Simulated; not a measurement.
# Calculated records

```
1T-SrI2 monolayer in a perpendicular field
1.0
     4.71958    0.00000    0.00000
    -2.35979    4.08727    0.00000
     0.00000    0.00000   21.65691
I Sr
2 1
Direct
  0.66667 0.33333 0.41557
  0.33333 0.66667 0.58443
  0.00000 0.00000 0.50000
# method: plane-wave DFT, PBE-D3(BJ), built-in PAW (set soft_1); PAW set soft_1 (and 1 further level or step)
# program: unnamed code
# settings of one run: cutoff 420 eV, 12×12×1 k-mesh, smearing width 0.02585 eV, 1 layers, stack 1T-SrI2 monolayer, PAW set soft 1
# cost: 4 runs, 75 s in all on 2 threads of Intel Xeon Platinum 8559C (Emerald Rapids), shared host (the runs of this entry)
# notes: The program’s warnings: xc potential rough in thin density. Semilocal functionals give gaps that are too small, and excitons are not included. Spin-orbit coupling is left out, which matters for the bands of elements this heavy.
# gap without field: 4.21 eV
# ionisation energy, upper face: 6.85 eV
# electron affinity, upper face: 2.64 eV
# equivalent conductor thickness, atoms held: 5.06 Å
```

[Logs are printed without paths, hosts, clocks, repeated set-up lines and the standing remarks that a program may print on its own settings, such as how far it seeks lower states.]

[Hosts, paths, dates, database ids (printed as entryN), source tags and the programs' standing remarks are cut or masked in the printed files.]

[Maps of the electrostatic potential energy from the program leave out the sawtooth potential of an applied field or a dipole correction, so their vacuum need not be flat; planar profiles and work functions include it.]
